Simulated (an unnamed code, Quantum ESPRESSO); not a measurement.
# Basis and cost in pwcond: vacuum gap of 4.5 Å between two Na(110) faces, part 3 of 4

Wanted: accuracy against time for the layer-matching basis. The junction: vacuum gap of 4.5 Å between two Na(110) faces.

Quantum ESPRESSO 7.5; plane-wave DFT, PBE, GBRV ultrasoft pseudopotentials; cross-check by the unnamed code with PAW datasets.

So far. Step 2 (Ground state): The run needed 10 iterations to bring the estimated error under 1e-07 Ry; the largest force on any atom, held or free, is 0.13 eV/Å.

## (4) Transmission with pwcond.x: ewind 6 Ry, epsproj 1e-07, nz1 11

Level of this step: transmission by pwcond, lead and junction from one cell; plane-wave DFT, PBE, GBRV ultrasoft pseudopotentials (Quantum ESPRESSO).

prefixt takes both regions from one run: the lead from 0 to bdl, the scattering region from bdl to bds (units of alat). ikind = 1 puts the same lead on both sides. The program's T_tot counts both spins in a run without spin; the tables below give T per spin.

w6_p1e-07_n11.in

```
&inputcond
  outdir = './out'
  prefixt = 'scf'
  tran_file = 'w6_p1e-07_n11.dat'
  bdl = 1.4142135619
  bds = 8.8496031643
  ikind = 1
  ewind = 6.0
  epsproj = 1e-07
  nz1 = 11
  energy0 = 0.4
  denergy = -0.4
/
13
  0.00000000 0.00000000 0.02777778
  0.00000000 0.16666667 0.05555556
  0.00000000 0.33333333 0.05555556
  0.00000000 0.50000000 0.02777778
  0.16666667 0.00000000 0.11111111
  0.16666667 0.33333333 0.11111111
  0.16666667 0.50000000 0.11111111
  0.33333333 0.00000000 0.11111111
  0.33333333 0.16666667 0.05555556
  0.33333333 0.50000000 0.11111111
  0.33333333 0.66666667 0.05555556
  0.50000000 0.00000000 0.05555556
  0.50000000 0.16666667 0.11111111
3
```

Launch:

```bash
OMP_NUM_THREADS=1 mpirun -n 4 pwcond.x -in w6_p1e-07_n11.in > w6_p1e-07_n11.out
```

The log of the run:

```text
[banner, memory and clock lines left out]
Program PWCOND v.7.5 starts

          URL

     ./out/scf.save/

     IMPORTANT: XC functional enforced from input :
     Exchange-correlation= PBE
                           (   1   4   3   4   0   0   0)
     Any further DFT definition will be discarded
     Please, verify this is what you really want

     Reading collected, re-writing distributed wavefunctions

===== INPUT FILE containing all the regions =====

     GEOMETRY:

     lattice parameter (alat)  =       7.9368  a.u.
     the volume                =    3128.6233 (a.u.)^3
     the cross section         =      44.5432 (a.u.)^2
     l of the unit cell        =       8.8496 (alat)
     number of atoms/cell      =           12
     number of atomic types    =            1

     crystal axes: (cart. coord. in units of alat)
               a(1) = (  1.0000  0.0000  0.0000 )
               a(2) = (  0.5000  0.7071  0.0000 )
               a(3) = (  0.0000  0.0000  8.8496 )

   Cartesian axes

     site n.     atom                  positions (alat units)
          1        Na     tau(  1)=(  0.0000  0.0000  8.8496  )
          2        Na     tau(  2)=(  0.5000  0.0000  0.7071  )
          3        Na     tau(  3)=(  0.0000  0.0000  1.4142  )
          4        Na     tau(  4)=(  0.5000  0.0000  2.1213  )
          5        Na     tau(  5)=(  0.0000  0.0000  2.8284  )
          6        Na     tau(  6)=(  0.5000  0.0000  3.5355  )
          7        Na     tau(  7)=(  0.0000  0.0000  4.6070  )
          8        Na     tau(  8)=(  0.5000  0.0000  5.3141  )
          9        Na     tau(  9)=(  0.0000  0.0000  6.0212  )
         10        Na     tau( 10)=(  0.5000  0.0000  6.7283  )
         11        Na     tau( 11)=(  0.0000  0.0000  7.4354  )
         12        Na     tau( 12)=(  0.5000  0.0000  8.1425  )

     nr1s                      =           32
     nr2s                      =           27
     nr3s                      =          288
     nr1sx                     =           32
     nr2sx                     =           27
     nr3sx                     =          288
     nr1                       =           36
     nr2                       =           32
     nr3                       =          320
     nr1x                      =           36
     nr2x                      =           32
     nr3x                      =          320

 _______________________________
  Radii of nonlocal spheres:

     type       ibeta     ang. mom.          radius (alat units)
       Na         1         0                    0.2543
       Na         2         0                    0.2543
       Na         3         1                    0.2543
       Na         4         1                    0.2543
       Na         5         2                    0.2543
----- General information -----

--- T calc. with identical leads (ikind=1) ---

     nrx                       =           32
     nry                       =           27
     nz1                       =           11

     energy0               =         4.0E-01
     denergy               =        -4.0E-01
     nenergy               =          3
     ecut2d                =         4.0E+01
     ewind                 =         6.0E+00
     epsproj               =         1.0E-07

     number of k_|| points=   13
                       cryst. coord.
        k(    1) = (   0.0000000   0.0000000), wk =   0.0277778
        k(    2) = (   0.0000000   0.1666667), wk =   0.0555556
        k(    3) = (   0.0000000   0.3333333), wk =   0.0555556
        k(    4) = (   0.0000000   0.5000000), wk =   0.0277778
        k(    5) = (   0.1666667   0.0000000), wk =   0.1111111
        k(    6) = (   0.1666667   0.3333333), wk =   0.1111111
        k(    7) = (   0.1666667   0.5000000), wk =   0.1111111
        k(    8) = (   0.3333333   0.0000000), wk =   0.1111111
        k(    9) = (   0.3333333   0.1666667), wk =   0.0555556
        k(   10) = (   0.3333333   0.5000000), wk =   0.1111111
        k(   11) = (   0.3333333   0.6666667), wk =   0.0555556
        k(   12) = (   0.5000000   0.0000000), wk =   0.0555556
        k(   13) = (   0.5000000   0.1666667), wk =   0.1111111
----- Information about left/right lead -----

     nocros                   =           13
     noins                    =           13
     norb                     =           39
     norbf                    =          143
     nrz                      =           46

      iorb      type   ibeta   ang. mom.   m       position (alat)
        1        1       1        0        1   taunew(   1)=(  0.0000  0.0000  0.0000)
        2        1       2        0        1   taunew(   2)=(  0.0000  0.0000  0.0000)
        3        1       3        1        1   taunew(   3)=(  0.0000  0.0000  0.0000)
        4        1       3        1        2   taunew(   4)=(  0.0000  0.0000  0.0000)
        5        1       3        1        3   taunew(   5)=(  0.0000  0.0000  0.0000)
        6        1       4        1        1   taunew(   6)=(  0.0000  0.0000  0.0000)
        7        1       4        1        2   taunew(   7)=(  0.0000  0.0000  0.0000)
        8        1       4        1        3   taunew(   8)=(  0.0000  0.0000  0.0000)
        9        1       5        2        1   taunew(   9)=(  0.0000  0.0000  0.0000)
       10        1       5        2        2   taunew(  10)=(  0.0000  0.0000  0.0000)
       11        1       5        2        3   taunew(  11)=(  0.0000  0.0000  0.0000)
       12        1       5        2        4   taunew(  12)=(  0.0000  0.0000  0.0000)
       13        1       5        2        5   taunew(  13)=(  0.0000  0.0000  0.0000)
       14        1       1        0        1   taunew(  14)=(  0.5000  0.0000  0.7071)
       15        1       2        0        1   taunew(  15)=(  0.5000  0.0000  0.7071)
       16        1       3        1        1   taunew(  16)=(  0.5000  0.0000  0.7071)
       17        1       3        1        2   taunew(  17)=(  0.5000  0.0000  0.7071)
       18        1       3        1        3   taunew(  18)=(  0.5000  0.0000  0.7071)
       19        1       4        1        1   taunew(  19)=(  0.5000  0.0000  0.7071)
       20        1       4        1        2   taunew(  20)=(  0.5000  0.0000  0.7071)
       21        1       4        1        3   taunew(  21)=(  0.5000  0.0000  0.7071)
       22        1       5        2        1   taunew(  22)=(  0.5000  0.0000  0.7071)
       23        1       5        2        2   taunew(  23)=(  0.5000  0.0000  0.7071)
       24        1       5        2        3   taunew(  24)=(  0.5000  0.0000  0.7071)
       25        1       5        2        4   taunew(  25)=(  0.5000  0.0000  0.7071)
[...]
96        1       3        1        3   taunew(  96)=(  0.5000  0.0000  5.3141)
       97        1       4        1        1   taunew(  97)=(  0.5000  0.0000  5.3141)
       98        1       4        1        2   taunew(  98)=(  0.5000  0.0000  5.3141)
       99        1       4        1        3   taunew(  99)=(  0.5000  0.0000  5.3141)
      100        1       5        2        1   taunew( 100)=(  0.5000  0.0000  5.3141)
      101        1       5        2        2   taunew( 101)=(  0.5000  0.0000  5.3141)
      102        1       5        2        3   taunew( 102)=(  0.5000  0.0000  5.3141)
      103        1       5        2        4   taunew( 103)=(  0.5000  0.0000  5.3141)
      104        1       5        2        5   taunew( 104)=(  0.5000  0.0000  5.3141)
      105        1       1        0        1   taunew( 105)=(  0.0000  0.0000  6.0212)
      106        1       2        0        1   taunew( 106)=(  0.0000  0.0000  6.0212)
      107        1       3        1        1   taunew( 107)=(  0.0000  0.0000  6.0212)
      108        1       3        1        2   taunew( 108)=(  0.0000  0.0000  6.0212)
      109        1       3        1        3   taunew( 109)=(  0.0000  0.0000  6.0212)
      110        1       4        1        1   taunew( 110)=(  0.0000  0.0000  6.0212)
      111        1       4        1        2   taunew( 111)=(  0.0000  0.0000  6.0212)
      112        1       4        1        3   taunew( 112)=(  0.0000  0.0000  6.0212)
      113        1       5        2        1   taunew( 113)=(  0.0000  0.0000  6.0212)
      114        1       5        2        2   taunew( 114)=(  0.0000  0.0000  6.0212)
      115        1       5        2        3   taunew( 115)=(  0.0000  0.0000  6.0212)
      116        1       5        2        4   taunew( 116)=(  0.0000  0.0000  6.0212)
      117        1       5        2        5   taunew( 117)=(  0.0000  0.0000  6.0212)
      118        1       1        0        1   taunew( 118)=(  0.5000  0.0000  6.7283)
      119        1       2        0        1   taunew( 119)=(  0.5000  0.0000  6.7283)
      120        1       3        1        1   taunew( 120)=(  0.5000  0.0000  6.7283)
      121        1       3        1        2   taunew( 121)=(  0.5000  0.0000  6.7283)
      122        1       3        1        3   taunew( 122)=(  0.5000  0.0000  6.7283)
      123        1       4        1        1   taunew( 123)=(  0.5000  0.0000  6.7283)
      124        1       4        1        2   taunew( 124)=(  0.5000  0.0000  6.7283)
      125        1       4        1        3   taunew( 125)=(  0.5000  0.0000  6.7283)
      126        1       5        2        1   taunew( 126)=(  0.5000  0.0000  6.7283)
      127        1       5        2        2   taunew( 127)=(  0.5000  0.0000  6.7283)
      128        1       5        2        3   taunew( 128)=(  0.5000  0.0000  6.7283)
      129        1       5        2        4   taunew( 129)=(  0.5000  0.0000  6.7283)
      130        1       5        2        5   taunew( 130)=(  0.5000  0.0000  6.7283)
      131        1       1        0        1   taunew( 131)=(  0.0000  0.0000  7.4354)
      132        1       2        0        1   taunew( 132)=(  0.0000  0.0000  7.4354)
      133        1       3        1        1   taunew( 133)=(  0.0000  0.0000  7.4354)
      134        1       3        1        2   taunew( 134)=(  0.0000  0.0000  7.4354)
      135        1       3        1        3   taunew( 135)=(  0.0000  0.0000  7.4354)
      136        1       4        1        1   taunew( 136)=(  0.0000  0.0000  7.4354)
      137        1       4        1        2   taunew( 137)=(  0.0000  0.0000  7.4354)
      138        1       4        1        3   taunew( 138)=(  0.0000  0.0000  7.4354)
      139        1       5        2        1   taunew( 139)=(  0.0000  0.0000  7.4354)
      140        1       5        2        2   taunew( 140)=(  0.0000  0.0000  7.4354)
      141        1       5        2        3   taunew( 141)=(  0.0000  0.0000  7.4354)
      142        1       5        2        4   taunew( 142)=(  0.0000  0.0000  7.4354)
      143        1       5        2        5   taunew( 143)=(  0.0000  0.0000  7.4354)
 ngper, shell number =          137          31
 ngper, n2d =          137         137
---  E-Ef =    0.4000000  k =    0.0000000   0.0000000
---  ie =          1  ik =          1
 Nchannels of the left tip =            1
 Right moving states:
   k1(2pi/a)   k2(2pi/a)   E-Ef (eV)
  -0.0629624   0.0000165   0.4000000
 Left moving states:
   k1(2pi/a)   k2(2pi/a)   E-Ef (eV)
   0.0629623   0.0000165   0.4000000

 to transmit
 Band j to band i transmissions and reflections:
    j         i     |T_ij|^2    |R_ij|^2

    1 -->     1     0.99851     0.00149
   Total T_j, R_j =    0.99851  0.00149

E-Ef(ev), T(x2 spins) =    0.4000000   1.9970278
---  E-Ef =    0.0000000  k =    0.0000000   0.0000000
---  ie =          2  ik =          1
 Nchannels of the left tip =            1
 Right moving states:
   k1(2pi/a)   k2(2pi/a)   E-Ef (eV)
  -0.1186042   0.0000173   0.0000000
 Left moving states:
   k1(2pi/a)   k2(2pi/a)   E-Ef (eV)
   0.1186041   0.0000173   0.0000000

 to transmit
 Band j to band i transmissions and reflections:
    j         i     |T_ij|^2    |R_ij|^2

    1 -->     1     0.96359     0.03641
   Total T_j, R_j =    0.96359  0.03641

E-Ef(ev), T(x2 spins) =    0.0000000   1.9271761
---  E-Ef =   -0.4000000  k =    0.0000000   0.0000000
---  ie =          3  ik =          1
 Nchannels of the left tip =            1
 Right moving states:
   k1(2pi/a)   k2(2pi/a)   E-Ef (eV)
  -0.1756860   0.0000182  -0.4000000
 Left moving states:
   k1(2pi/a)   k2(2pi/a)   E-Ef (eV)
   0.1756859   0.0000182  -0.4000000

 to transmit
 Band j to band i transmissions and reflections:
    j         i     |T_ij|^2    |R_ij|^2

    1 -->     1     0.88896     0.11104
   Total T_j, R_j =    0.88896  0.11104

E-Ef(ev), T(x2 spins) =   -0.4000000   1.7779286
 ngper, shell number =          139          75
 ngper, n2d =          139         139
[... further energies and points left out ...]
---  E-Ef =    0.4000000  k =    0.5000000   0.1666667
---  ie =          1  ik =         13
 Nchannels of the left tip =            1
 Right moving states:
   k1(2pi/a)   k2(2pi/a)   E-Ef (eV)
  -0.4111549   0.0000157   0.4000000
 Left moving states:
   k1(2pi/a)   k2(2pi/a)   E-Ef (eV)
   0.4111547   0.0000157   0.4000000

 to transmit
 Band j to band i transmissions and reflections:
    j         i     |T_ij|^2    |R_ij|^2

    1 -->     1     0.53857     0.46143
   Total T_j, R_j =    0.53857  0.46143

E-Ef(ev), T(x2 spins) =    0.4000000   1.0771325
---  E-Ef =    0.0000000  k =    0.5000000   0.1666667
---  ie =          2  ik =         13
 Nchannels of the left tip =            1
 Right moving states:
   k1(2pi/a)   k2(2pi/a)   E-Ef (eV)
   0.4985227   0.0000170   0.0000000
 Left moving states:
   k1(2pi/a)   k2(2pi/a)   E-Ef (eV)
  -0.4985229   0.0000170   0.0000000

 to transmit
 Band j to band i transmissions and reflections:
    j         i     |T_ij|^2    |R_ij|^2

    1 -->     1     0.35116     0.64884
   Total T_j, R_j =    0.35116  0.64884

E-Ef(ev), T(x2 spins) =    0.0000000   0.7023259
---  E-Ef =   -0.4000000  k =    0.5000000   0.1666667
---  ie =          3  ik =         13
 Nchannels of the left tip =            1
 Right moving states:
   k1(2pi/a)   k2(2pi/a)   E-Ef (eV)
   0.3892254   0.0000181  -0.4000000
 Left moving states:
   k1(2pi/a)   k2(2pi/a)   E-Ef (eV)
  -0.3892256   0.0000181  -0.4000000

 to transmit
 Band j to band i transmissions and reflections:
    j         i     |T_ij|^2    |R_ij|^2

    1 -->     1     0.26209     0.73791
   Total T_j, R_j =    0.26209  0.73791

E-Ef(ev), T(x2 spins) =   -0.4000000   0.5241869
   T_tot     0.40000      0.11748E+01
   T_tot     0.00000      0.93516E+00
   T_tot    -0.40000      0.74529E+00

Note: The following floating-point exceptions are signalling: IEEE_UNDERFLOW_FLAG
Note: The following floating-point exceptions are signalling: IEEE_UNDERFLOW_FLAG
Note: The following floating-point exceptions are signalling: IEEE_UNDERFLOW_FLAG
Note: The following floating-point exceptions are signalling: IEEE_UNDERFLOW_FLAG
```

Numbers from this step:

```
transmission at the Fermi level, one spin : 0.4676
conductance                               : 0.4676 G₀
```

Per spin; mean over the k mesh across the current. Table of open channels, zone mean by energy, zero at the Fermi level:

```tsv
energy (eV)	open channels, zone mean
-0.400	0.75
0.000	0.972
0.400	0.972
```

Per spin; mean over the k mesh across the current. The transmission, zone mean by energy, zero at the Fermi level:

```tsv
energy (eV)	transmission, zone mean
-0.400	0.373
0.000	0.468
0.400	0.587
```

At 0.000 eV; k in fractions of b1, b2. Transmission by k point:

```tsv
k1	k2	weight	t	channels
0	0	0.02778	0.9636	1
0	0.1667	0.05556	0.8805	1
0	0.3333	0.05556	0.5224	1
0	0.5	0.02778	0	0
0.1667	0	0.1111	0.904	1
0.1667	0.3333	0.1111	0.6772	1
0.1667	0.5	0.1111	0.04931	1
0.3333	0	0.1111	0.6427	1
0.3333	0.1667	0.05556	0.7786	1
0.3333	0.5	0.1111	0.2043	1
0.3333	0.6667	0.05556	0	0
0.5	0	0.05556	0.09574	2
0.5	0.1667	0.1111	0.3512	1
```

## (5) The open system: ewind 4 Ry, epsproj 1e-05, nz1 7

w4_p1e-05_n7.in is the input of step 4 with these lines changed:

```diff
@@ -3,3 +3,3 @@
   prefixt = 'scf'
-  tran_file = 'w6_p1e-07_n11.dat'
+  tran_file = 'w4_p1e-05_n7.dat'
   bdl = 1.4142135619
@@ -7,5 +7,5 @@
   ikind = 1
-  ewind = 6.0
-  epsproj = 1e-07
-  nz1 = 11
+  ewind = 4.0
+  epsproj = 1e-05
+  nz1 = 7
   energy0 = 0.4
```

Launch:

```bash
OMP_NUM_THREADS=1 mpirun -n 4 pwcond.x -in w4_p1e-05_n7.in > w4_p1e-05_n7.out
```

The log of the run:

```text
[banner, memory and clock lines left out]
Program PWCOND v.7.5 starts
[citation notice left out]

[...]
./out/scf.save/

     IMPORTANT: XC functional enforced from input :
     Exchange-correlation= PBE
                           (   1   4   3   4   0   0   0)
     Any further DFT definition will be discarded
     Please, verify this is what you really want

     Reading collected, re-writing distributed wavefunctions

===== INPUT FILE containing all the regions =====

     GEOMETRY:

     lattice parameter (alat)  =       7.9368  a.u.
[...]
---  E-Ef =   -0.4000000  k =    0.5000000   0.1666667
---  ie =          3  ik =         13
 Nchannels of the left tip =            1
 Right moving states:
   k1(2pi/a)   k2(2pi/a)   E-Ef (eV)
   0.3890042   0.0000181  -0.4000000
 Left moving states:
   k1(2pi/a)   k2(2pi/a)   E-Ef (eV)
  -0.3890043   0.0000181  -0.4000000

 to transmit
 Band j to band i transmissions and reflections:
    j         i     |T_ij|^2    |R_ij|^2

    1 -->     1     0.26196     0.73804
   Total T_j, R_j =    0.26196  0.73804

E-Ef(ev), T(x2 spins) =   -0.4000000   0.5239267
   T_tot     0.40000      0.11747E+01
   T_tot     0.00000      0.93577E+00
   T_tot    -0.40000      0.74521E+00

[...]
```

Read from the output:

| Item | Value |
| --- | --- |
| transmission at the Fermi level, one spin | 0.4679 |
| conductance | 0.4679 G₀ |

Per spin; mean over the k mesh across the current. Open channels, zone mean against energy, zero at the Fermi level:

```tsv
energy (eV)	open channels, zone mean
-0.400	0.75
0.000	0.972
0.400	0.972
```

Per spin; mean over the k mesh across the current. The transmission, zone mean by energy, zero at the Fermi level:

```tsv
energy (eV)	transmission, zone mean
-0.400	0.373
0.000	0.468
0.400	0.587
```

At 0.000 eV; k in fractions of b1, b2. Transmission by k point:

```tsv
k1	k2	weight	t	channels
0	0	0.02778	0.9636	1
0	0.1667	0.05556	0.8805	1
0	0.3333	0.05556	0.5224	1
0	0.5	0.02778	0	0
0.1667	0	0.1111	0.904	1
0.1667	0.3333	0.1111	0.6772	1
0.1667	0.5	0.1111	0.04908	1
0.3333	0	0.1111	0.6428	1
0.3333	0.1667	0.05556	0.7786	1
0.3333	0.5	0.1111	0.2042	1
0.3333	0.6667	0.05556	0	0
0.5	0	0.05556	0.09528	2
0.5	0.1667	0.1111	0.3544	1
```

T at the Fermi level is 0.4679 against 0.4676 in the largest basis.

(Part 3 of 4 ends here.)

[Logs are printed without paths, hosts, clocks, repeated set-up lines and the standing remarks that a program may print on its own settings, such as how far it seeks lower states.]

[Hosts, paths, dates, database ids (printed as entryN), source tags and the programs' standing remarks are cut or masked in the printed files.]

[Maps of the electrostatic potential energy from the unnamed code leave out the sawtooth potential of an applied field or a dipole correction, so their vacuum need not be flat; planar profiles and work functions include it.]
